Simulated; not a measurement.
# H on Ta(100): change of the work function, part 3 of 4

How does H on the hollow site change the work function of Ta(100) as the layer fills?

Plane-wave DFT, RPBE, built-in PAW (the session's first sound run).

So far, work function, upper face (eV): step 2 (the clean slab) 3.65; step 3 (21 atoms, coverage 0.25 ML, cell 2x2) 3.63.

## (4) Adsorbate added, k-mesh 5×5×1, coverage 0.5 ML

System of this step: Ta10H (H/Ta(100)). The cell holds 22 atoms: 20 Ta and 2 H. Its edges and angles: a = 6.620 Å, b = 6.620 Å, c = 25.026 Å, α = 90.0°, β = 90.0°, γ = 90.0°. Vacuum lies along c.

Another coverage, to see how the dipoles act on each other as their distance changes.

input.yaml reads:

```yaml
crystal:
  lattice:
    - [6.62, 0.0, 0.0]
    - [0.0, 6.62, 0.0]
    - [0.0, 0.0, 25.0264595548]
  atoms:
    - { symbol: Ta, position: [0.0, 0.0, 0.3596193852] }
    - { symbol: Ta, position: [0.25, 0.25, 0.4257493944] }
    - { symbol: Ta, position: [0.0, 0.0, 0.4933308513] }
    - { symbol: Ta, position: [0.25, 0.25, 0.5616201503] }
    - { symbol: Ta, position: [0.0, 0.0, 0.62040176] }
    - { symbol: Ta, position: [0.0, 0.5, 0.3596193852] }
    - { symbol: Ta, position: [0.25, 0.75, 0.4257493944] }
    - { symbol: Ta, position: [0.0, 0.5, 0.4933308513] }
    - { symbol: Ta, position: [0.25, 0.75, 0.5616201503] }
    - { symbol: Ta, position: [0.0, 0.5, 0.62040176] }
    - { symbol: Ta, position: [0.5, 0.0, 0.3596193852] }
    - { symbol: Ta, position: [0.75, 0.25, 0.4257493944] }
    - { symbol: Ta, position: [0.5, 0.0, 0.4933308513] }
    - { symbol: Ta, position: [0.75, 0.25, 0.5616201503] }
    - { symbol: Ta, position: [0.5, 0.0, 0.62040176] }
    - { symbol: Ta, position: [0.5, 0.5, 0.3596193852] }
    - { symbol: Ta, position: [0.75, 0.75, 0.4257493944] }
    - { symbol: Ta, position: [0.5, 0.5, 0.4933308513] }
    - { symbol: Ta, position: [0.75, 0.75, 0.5616201503] }
    - { symbol: Ta, position: [0.5, 0.5, 0.62040176] }
    - { symbol: H, position: [0.25, 0.25, 0.6403806148] }
    - { symbol: H, position: [0.75, 0.75, 0.6403806148] }
kpoints:
  mp_grid: { grid: [5, 5, 1] }
hamiltonian:
  xc: rpbe
scf:
  occupations: { method: fermi_dirac, width: 0.1 }
  convergence: { dr2_threshold: 1.0e-08 }
efield:
  axis: 3
  dipole_correction: true
  ramp_position: 0.97
  ramp_width: 0.06
relax:
  f_tol: 0.02
  max_steps: 60
  constraints: [{ sites: [0, 1, 5, 6, 10, 11, 15, 16] }]
output:
  bader: true
  dos: { projected: true, e_range: [-8, 4] }
  write_potential: true
  write_density: true
  volumetric_format: npy
```

On the command line:

```sh
dft run input.yaml --threads 4 --pin off --max-ram 12288MiB --backend cpu --events-out ev --progress --plain --runs-dir out
```

Numbers of over 12 decimals in the logs are rounded to 6 here.

Log:

```text
[...]
Crystal: 22 atoms, lattice volume = 1096.770 Å³
Basis set: ecut = 420 eV, 21419 PW (Γ), exchange–correlation on 90×90×360 points (8 copies of the dense FFT grid, shifted against one another)
Bands: 158, of which v1, the nominal top of the filled ones, is band 131 counted from 1 (130 counted from 0)
Symmetry: 16 space group operations
[...]
k-points: 6 of 25
[...]
SCF iter   1: F=—  HF=-198916.031164 eV  |F-HF|=—  |Δ(HF+E_count)|=         —  Δρ=8.94e-3  dr2=1.52e1  ethr=1.77e-3  p=0.003 e·Å  D=4.33e-4 V/Å  ΔV_dip=-0.01 eV  dr2_dipole=2.24e0  V_vac-E_F(+/−)=3.87/3.88 eV  ⟨swp⟩=12.7  Hψ=4702  notcnv=0
[...]
SCF iter  10: F=-198915.544049 eV  HF=-198915.544049 eV  |F-HF|=1.40e-9  |Δ(HF+E_count)|=   2.46e-8  Δρ=4.10e-7  dr2=5.12e-9  ethr=3.82e-12  p=0.053 e·Å  D=8.72e-3 V/Å  ΔV_dip=-0.22 eV  dr2_dipole=4.81e-10  V_vac-E_F(+/−)=3.62/3.84 eV  ⟨swp⟩=12.7  Hψ=7325  notcnv=0
SCF 1 converged in 10 iterations: F = -198915.544049 eV  dr2 = 5.12e-9
[...]
relax step   1: F+E_penalty+E_count = -198915.54404855 eV  Δ(F+E_penalty+E_count) = +0.000e0 eV  max|allowed force component| = 1.680e-1 eV/Å  Δτ_max = 0.0000 Å  (10 SCF iters, accepted)
[...]
SCF iter   8: F=-198915.527903 eV  HF=-198915.527903 eV  |F-HF|=9.02e-10  |Δ(HF+E_count)|=   1.67e-8  Δρ=3.36e-7  dr2=3.47e-9  ethr=3.82e-12  p=0.051 e·Å  D=8.35e-3 V/Å  ΔV_dip=-0.21 eV  dr2_dipole=2.57e-10  V_vac-E_F(+/−)=3.62/3.82 eV  ⟨swp⟩=11.5  Hψ=7850  notcnv=0
SCF 2 converged in 8 iterations: F = -198915.527903 eV  dr2 = 3.47e-9
relax step   2: F+E_penalty+E_count = -198915.52790329 eV  Δ(F+E_penalty+E_count) = +1.615e-2 eV  max|allowed force component| = 3.674e-1 eV/Å  Δτ_max = 0.0352 Å  (8 SCF iters, rejected (line search))
SCF iter   1: F=—  HF=-198915.556189 eV  |F-HF|=—  |Δ(HF+E_count)|=         —  Δρ=1.27e-3  dr2=6.41e-2  ethr=2.11e-4  p=0.051 e·Å  D=8.35e-3 V/Å  ΔV_dip=-0.21 eV  dr2_dipole=1.16e-4  V_vac-E_F(+/−)=3.61/3.82 eV  ⟨swp⟩=3.0  Hψ=1574  notcnv=0
[...]
SCF iter   8: F=-198915.548686 eV  HF=-198915.548686 eV  |F-HF|=6.11e-10  |Δ(HF+E_count)|=   1.04e-8  Δρ=2.67e-7  dr2=2.24e-9  ethr=3.82e-12  p=0.052 e·Å  D=8.63e-3 V/Å  ΔV_dip=-0.22 eV  dr2_dipole=1.41e-10  V_vac-E_F(+/−)=3.62/3.83 eV  ⟨swp⟩=12.8  Hψ=7229  notcnv=0
SCF 3 converged in 8 iterations: F = -198915.548686 eV  dr2 = 2.24e-9
relax step   3: F+E_penalty+E_count = -198915.54868557 eV  Δ(F+E_penalty+E_count) = -4.637e-3 eV  max|allowed force component| = 5.378e-3 eV/Å  Δτ_max = 0.0128 Å  (8 SCF iters, accepted)
[...]
the search or the solves at the SCF's close seem to have found levels that the self-consistency loop had missed (the run counts 2). By its estimate they hold 1.26e-12 electrons. The energies and the density leave them out; if the run goes on with those levels, later outputs use occupations computed again with them
SCF converged after 8 iterations
Free energy (F): -198915.548686 eV
[...]
Internal energy: -198914.873328 eV  (E = F + TS)
E sigma→0 (E₀):  -198915.211007 eV
Entropy (-TS):   -0.675358 eV (-30.698 meV/atom)
Fermi energy:    3.969407 eV
Dipole field:    D = 0.008622 V/Å  (p = 0.052259 e·Å, saw-weighted, corrected)
Work function:   Φ+ = 3.6169 eV   Φ− = 3.8327 eV
[...]
--- Forces (eV/Å), atoms counted from 1 ---
  atom   1  Ta     0.00000000    -0.00000000     1.19465311
  atom   2  Ta    -0.00000000     0.00000000    -1.15117632
  atom   3  Ta    -0.00000000     0.00000000     0.00158902
  atom   4  Ta     0.00000000     0.00000000     0.00528840
  atom   5  Ta    -0.00000000     0.00000000     0.00299886
  atom   6  Ta     0.00000000     0.00000000     1.19465311
  atom   7  Ta    -0.00000000    -0.00000000    -1.25141336
  atom   8  Ta    -0.00000000     0.00000000     0.00158902
  atom   9  Ta    -0.00000000    -0.00000000     0.00420535
  atom  10  Ta    -0.00000000    -0.00000000     0.00299886
  atom  11  Ta     0.00000000    -0.00000000     1.19465311
  atom  12  Ta    -0.00000000    -0.00000000    -1.25141336
  atom  13  Ta    -0.00000000    -0.00000000     0.00158902
  atom  14  Ta    -0.00000000     0.00000000     0.00420535
  atom  15  Ta    -0.00000000    -0.00000000     0.00299886
  atom  16  Ta     0.00000000     0.00000000     1.19465311
  atom  17  Ta    -0.00000000    -0.00000000    -1.15117632
  atom  18  Ta    -0.00000000     0.00000000     0.00158902
  atom  19  Ta     0.00000000    -0.00000000     0.00528840
  atom  20  Ta    -0.00000000     0.00000000     0.00299886
  atom  21  H     -0.00000000     0.00000000    -0.00537834
  atom  22  H     -0.00000000     0.00000000    -0.00537834
  max |Σ_I F_I| component: 1.54e-5 eV/Å
--- Band table (eV; the first three rows and the last of 6) ---
  k-point 0: bands = [... 127 lower, 3.8233, 3.9058, 4.0813, 4.4048, 4.4048, 4.4141, 4.5419, 4.5445, ... 23 higher]
  k-point 1: bands = [... 127 lower, 3.7927, 3.8613, 3.9910, 4.1465, 4.1793, 4.1960, 4.3733, 4.4413, ... 23 higher]
  k-point 2: bands = [... 127 lower, 3.7202, 3.7437, 3.7646, 3.9283, 4.0170, 4.0830, 4.1678, 4.1820, ... 23 higher]
  k-point 5: bands = [... 127 lower, 3.1204, 3.1378, 3.2582, 3.3877, 3.5489, 4.1284, 4.2668, 4.2796, ... 23 higher]
--- Relaxed structure (3 steps of the walk, 2 accepted, 0 SCFs on fresh bases) ---
  F+E_penalty+E_count = -198915.54868557 eV   max|allowed force component| = 5.378e-3 eV/Å
  atoms:
    - { symbol: Ta, position: [0.0, 0.0, 0.359619] }
    - { symbol: Ta, position: [0.250000, 0.250000, 0.4257493944] }
    - { symbol: Ta, position: [0, 0, 0.492820] }
    - { symbol: Ta, position: [0.250000, 0.250000, 0.561258] }
    - { symbol: Ta, position: [0, 0, 0.620124] }
    - { symbol: Ta, position: [0.0, 0.500000, 0.359619] }
    - { symbol: Ta, position: [0.250000, 0.750000, 0.4257493944] }
    - { symbol: Ta, position: [0, 0.500000, 0.492820] }
    - { symbol: Ta, position: [0.250000, 0.750000, 0.561829] }
    - { symbol: Ta, position: [0, 0.500000, 0.620124] }
    - { symbol: Ta, position: [0.500000, 0.0, 0.359619] }
    - { symbol: Ta, position: [0.750000, 0.250000, 0.4257493944] }
    - { symbol: Ta, position: [0.500000, 0, 0.492820] }
    - { symbol: Ta, position: [0.750000, 0.250000, 0.561829] }
    - { symbol: Ta, position: [0.500000, 0, 0.620124] }
    - { symbol: Ta, position: [0.500000, 0.500000, 0.359619] }
    - { symbol: Ta, position: [0.750000, 0.750000, 0.4257493944] }
    - { symbol: Ta, position: [0.500000, 0.500000, 0.492820] }
    - { symbol: Ta, position: [0.750000, 0.750000, 0.561258] }
    - { symbol: Ta, position: [0.500000, 0.500000, 0.620124] }
    - { symbol: H, position: [0.250000, 0.250000, 0.640374] }
    - { symbol: H, position: [0.750000, 0.750000, 0.640374] }
--- Bader charges: 22 sites ---
  site symbol  charge [e]  shift [e]
     0     Ta     -0.1384     0.0000
     1     Ta      0.0605     0.0000
     2     Ta      0.1697     0.0000
     3     Ta      0.1789     0.0009
     4     Ta      0.0718     0.0000
     5     Ta     -0.1384     0.0000
     6     Ta      0.0660     0.0000
     7     Ta      0.1697     0.0000
     8     Ta      0.0531     0.0000
     9     Ta      0.0718     0.0000
    10     Ta     -0.1384     0.0000
    11     Ta      0.0660     0.0000
    12     Ta      0.1697     0.0000
    13     Ta      0.0531     0.0000
    14     Ta      0.0718     0.0000
    15     Ta     -0.1384     0.0000
    16     Ta      0.0605     0.0000
    17     Ta      0.1697     0.0000
    18     Ta      0.1789     0.0009
    19     Ta      0.0718     0.0000
    20      H     -0.5647     0.0009
    21      H     -0.5647     0.0009
  estimated error of the sums over rays = 1.1e-3 e
```

Wall time 2.6 min (4 threads of Arm Neoverse V2, shared host); peak memory 3.7 GiB.

The steps of the relaxation:

```csv
step,energy less that of the first step (eV),largest force component (eV/Å)
1,0.0000,0.1680
2,0.0161,0.3674
3,-0.0046,0.0054
```

Relaxation step 2 was tried and not accepted.

Forces are held to the 16 operations that the run works with; a distortion that breaks them can't arise in this run.

The atoms that moved most (Å):

```csv
atom,dx,dy,dz,length
Ta3,0.000,0.000,-0.013,0.013
Ta8,0.000,0.000,-0.013,0.013
Ta13,0.000,0.000,-0.013,0.013
Ta18,0.000,0.000,-0.013,0.013
Ta19,0.000,0.000,-0.009,0.009
Ta4,0.000,0.000,-0.009,0.009
Ta10,0.000,0.000,-0.007,0.007
Ta15,0.000,0.000,-0.007,0.007
```

Final coordinates:

```xyz
22
Lattice="6.6200 0.0000 0.0000 0.0000 6.6200 0.0000 0.0000 0.0000 25.0265" Properties=species:S:1:pos:R:3
Ta    0.0000    0.0000    9.0000
Ta    1.6550    1.6550   10.6550
Ta    0.0000    0.0000   12.3336
Ta    1.6550    1.6550   14.0463
Ta    0.0000    0.0000   15.5195
Ta    0.0000    3.3100    9.0000
Ta    1.6550    4.9650   10.6550
Ta    0.0000    3.3100   12.3336
Ta    1.6550    4.9650   14.0606
Ta    0.0000    3.3100   15.5195
Ta    3.3100    0.0000    9.0000
Ta    4.9650    1.6550   10.6550
Ta    3.3100    0.0000   12.3336
Ta    4.9650    1.6550   14.0606
Ta    3.3100    0.0000   15.5195
Ta    3.3100    3.3100    9.0000
Ta    4.9650    4.9650   10.6550
Ta    3.3100    3.3100   12.3336
Ta    4.9650    4.9650   14.0463
Ta    3.3100    3.3100   15.5195
H     1.6550    1.6550   16.0263
H     4.9650    4.9650   16.0263
```

Numbers from this step:

* energy at zero smearing: -198915.2110 eV
* work function, upper face: 3.617 eV
* work function, lower face: 3.833 eV
* dipole along the normal: 0.05226 e·Å
* step between the vacuum levels: -0.2158 eV

The density of states has structure finer than the step of the table below, so its rows give means over 0.25 eV, whole bins alone (the curve runs from -8 to 1.89 eV). Peaks (eV: height): -1.440: 47.4, -1.380: 53.9, -1.290: 58.0, -1.110: 49.6, 0.120: 60.7, 0.300: 50.7, 0.420: 44.2.

The density of states by energy, zero at the Fermi level; means over each step:

```csv
energy (eV),density of states (states/eV a cell)
-7.75,1.51
-7.50,1.57
-7.25,2.76
-7.00,2.08
-6.75,3.39
-6.50,5.55
-6.25,2.47
-6.00,3.91
-5.75,1.05
-5.50,3.54
-5.25,4.18
-5.00,3.86
-4.75,5.98
-4.50,5.17
-4.25,9.42
-4.00,11.6
-3.75,14.2
-3.50,17.1
-3.25,19.7
-3.00,20.7
-2.75,18.2
-2.50,14.7
-2.25,12.6
-2.00,13.7
-1.75,22.2
-1.50,29.9
-1.25,43.5
-1.00,25.9
-0.75,26.2
-0.50,27.3
-0.25,20.1
0.00,16.0
0.25,28.4
0.50,32.5
0.75,24.2
1.00,18.7
1.25,12.0
1.50,19.6
1.75,24.0
```

Projected DOS per atom over height of the atomic layer and energy from the Fermi level. Layers: Ta4 Ta4 Ta4 Ta4 Ta4 H2 from below.

Ten even steps from '0' (0.01 states/eV) to '9' (2.41 states/eV), each cell a mean:
```
614150
411130
822270
933390
422230
644450
656460
666760
443330
232320
443430
333430
233320
122210
011100
000100
000000
000002
000002
000001
000001
000000
```
Columns: height of the atomic layer (Å) from 9 to 16.0 (not evenly spaced); rows upwards: energy from the Fermi level (eV) from -7.96 to 1.84.

The relaxation took 3 steps and lowered the energy by 0.0046 eV; the largest force on the free atoms ends at 0.0054 eV/Å.

The covered face has 3.62 eV, -0.03 eV against the clean one; the bare back face has moved by -0.01 eV, a measure of how thin the slab is.

## (5) The covered slab, k-mesh 9×9×1, coverage 1 ML

System of this step: Ta5H (H/Ta(100)). The cell holds 6 atoms: 5 Ta and 1 H. Its edges and angles: a = 3.310 Å, b = 3.310 Å, c = 25.026 Å, α = 90.0°, β = 90.0°, γ = 90.0°. Vacuum lies along c.

Another coverage, to see how the dipoles act on each other as their distance changes.

input.yaml, the sections that differ from step 4:

```yaml
crystal:
  lattice:
    - [3.31, 0.0, 0.0]
    - [0.0, 3.31, 0.0]
    - [0.0, 0.0, 25.0264595548]
  atoms:
    - { symbol: Ta, position: [0.0, 0.0, 0.3596193852] }
    - { symbol: Ta, position: [0.5, 0.5, 0.4257493944] }
    - { symbol: Ta, position: [0.0, 0.0, 0.4933308513] }
    - { symbol: Ta, position: [0.5, 0.5, 0.5616201503] }
    - { symbol: Ta, position: [0.0, 0.0, 0.62040176] }
    - { symbol: H, position: [0.5, 0.5, 0.6403806148] }
kpoints:
  mp_grid: { grid: [9, 9, 1] }
relax:
  f_tol: 0.02
  max_steps: 60
  constraints: [{ sites: [0, 1] }]
output:
  bader: true
  write_potential: true
  write_density: true
  volumetric_format: npy
# hamiltonian, scf, efield: as in step 4
```

Log:

```text
[...]
Crystal: 6 atoms, lattice volume = 274.192 Å³
Basis set: ecut = 420 eV, 5395 PW (Γ), exchange–correlation on 48×48×360 points (8 copies of the dense FFT grid, shifted against one another)
Bands: 40, of which v1, the nominal top of the filled ones, is band 33 counted from 1 (32 counted from 0)
Symmetry: 8 space group operations
[...]
- { symbol: Ta, position: [0, 0.0, 0.620637] }
    - { symbol: H, position: [0.500000, 0.500000, 0.640935] }
--- Bader charges: 6 sites ---
  site symbol  charge [e]  shift [e]
     0     Ta     -0.1409     0.0000
     1     Ta      0.0633     0.0000
     2     Ta      0.1696     0.0000
     3     Ta      0.1886     0.0008
     4     Ta      0.2821     0.0000
     5      H     -0.5627     0.0009
  estimated error of the sums over rays = 8.3e-4 e
[key lines of the parts left out:]
SCF converged after 8 iterations
Free energy (F): -49737.008962 eV
Fermi energy:    4.057941 eV
Dipole field:    D = 0.012239 V/Å  (p = 0.018546 e·Å, saw-weighted, corrected)
Work function:   Φ+ = 3.5214 eV   Φ− = 3.8277 eV
```

Wall time 24 s (4 threads); peak memory 0.59 GiB; 94 s of CPU time.

Relaxation path:

```csv
step,energy less that of the first step (eV),largest force component (eV/Å)
1,0.0000,0.1971
2,0.0062,0.3798
3,-0.0027,0.0037
```

Relaxation step 2 was tried and not accepted.

Forces are held to the 8 operations that the run works with; a distortion that breaks them can't arise in this run.

The atoms that moved most (Å):

```csv
atom,dx,dy,dz,length
Ta3,0.000,0.000,-0.020,0.020
H6,0.000,0.000,0.014,0.014
Ta5,0.000,0.000,0.006,0.006
```

The relaxed structure:

```cif
data_structure
_symmetry_space_group_name_H-M 'P 1'
_symmetry_Int_Tables_number 1
_cell_length_a 3.3100
_cell_length_b 3.3100
_cell_length_c 25.0265
_cell_angle_alpha 90.000
_cell_angle_beta 90.000
_cell_angle_gamma 90.000
_cell_volume 274.19
loop_
_atom_site_label
_atom_site_type_symbol
_atom_site_fract_x
_atom_site_fract_y
_atom_site_fract_z
_atom_site_occupancy
Ta1 Ta 0.00000 0.00000 0.35962 1
Ta2 Ta 0.50000 0.50000 0.42575 1
Ta3 Ta 0.00000 0.00000 0.49254 1
Ta4 Ta 0.50000 0.50000 0.56162 1
Ta5 Ta 0.00000 0.00000 0.62064 1
H6 H 0.50000 0.50000 0.64093 1
```

Running mean over 1.655 Å of the planar mean; the ramp of the sawtooth is left out. Table of electron's electrostatic potential energy less the Fermi level by z:

z (Å), electron's electrostatic potential energy less the Fermi level (eV) and a bar from the least value:
```
        4        3.8 ##############################
        5        3.8 ##############################
        6        3.7 ##############################
        7        2.8 ############################
        8       -2.7 ##################
        9       -9.9 ####
       10      -10.2 ####
       11      -10.1 ####
       12      -10.1 ####
       13       -9.6 #####
       14      -10.5 ###
       15      -12.2 
       16       -9.1 ######
       17        0.2 #######################
       18        3.1 #############################
       19        3.5 #############################
       20        3.5 #############################
       21        3.5 #############################
```

The relaxation took 3 steps and lowered the energy by 0.0027 eV; the largest force on the free atoms ends at 0.0037 eV/Å.

The covered face has 3.52 eV, -0.13 eV against the clean one; the bare back face has moved by -0.01 eV, a measure of how thin the slab is.

## (6) Work function against coverage

This step: plane-wave DFT, RPBE, built-in PAW; work function against coverage.

The runs are now put side by side.

Numbers from this step:

```
work function of the clean face     : 3.649 eV
largest change of the work function : -0.1271 eV
```

The work function of the covered face by coverage:

```csv
coverage (adsorbates/nm²),work function of the covered face (eV)
0.00,3.65
2.28,3.63
4.56,3.62
9.13,3.52
```

The dipole per adsorbate comes from the change of the cell's dipole. Coverage, by row:

```csv
coverage (1/nm²),coverage (ML),work function (eV),change (eV),"dipole per adsorbate, positive end outwards (debye)",mean height of the added atoms over the highest substrate atom (Å)
2.282,0.25,3.626,-0.02277,0.021,0.5486
4.564,0.5,3.617,-0.03162,0.015,0.5068
9.127,1,3.521,-0.1271,0.034,0.508
```

[end of part 3 of 4]

[Logs are printed without paths, hosts, clocks, repeated set-up lines and the standing remarks that a program may print on its own settings, such as how far it seeks lower states.]

[Hosts, paths, dates, database ids (printed as entryN), source tags and the programs' standing remarks are cut or masked in the printed files.]

[Maps of the electrostatic potential energy from the program leave out the sawtooth potential of an applied field or a dipole correction, so their vacuum need not be flat; planar profiles and work functions include it.]

[The density of states shown here was stored with 400 of the rows of the run's finer table, so its peaks can read low, often by over a quarter, or be missed, and its means over a window can be off by a tenth or more.]
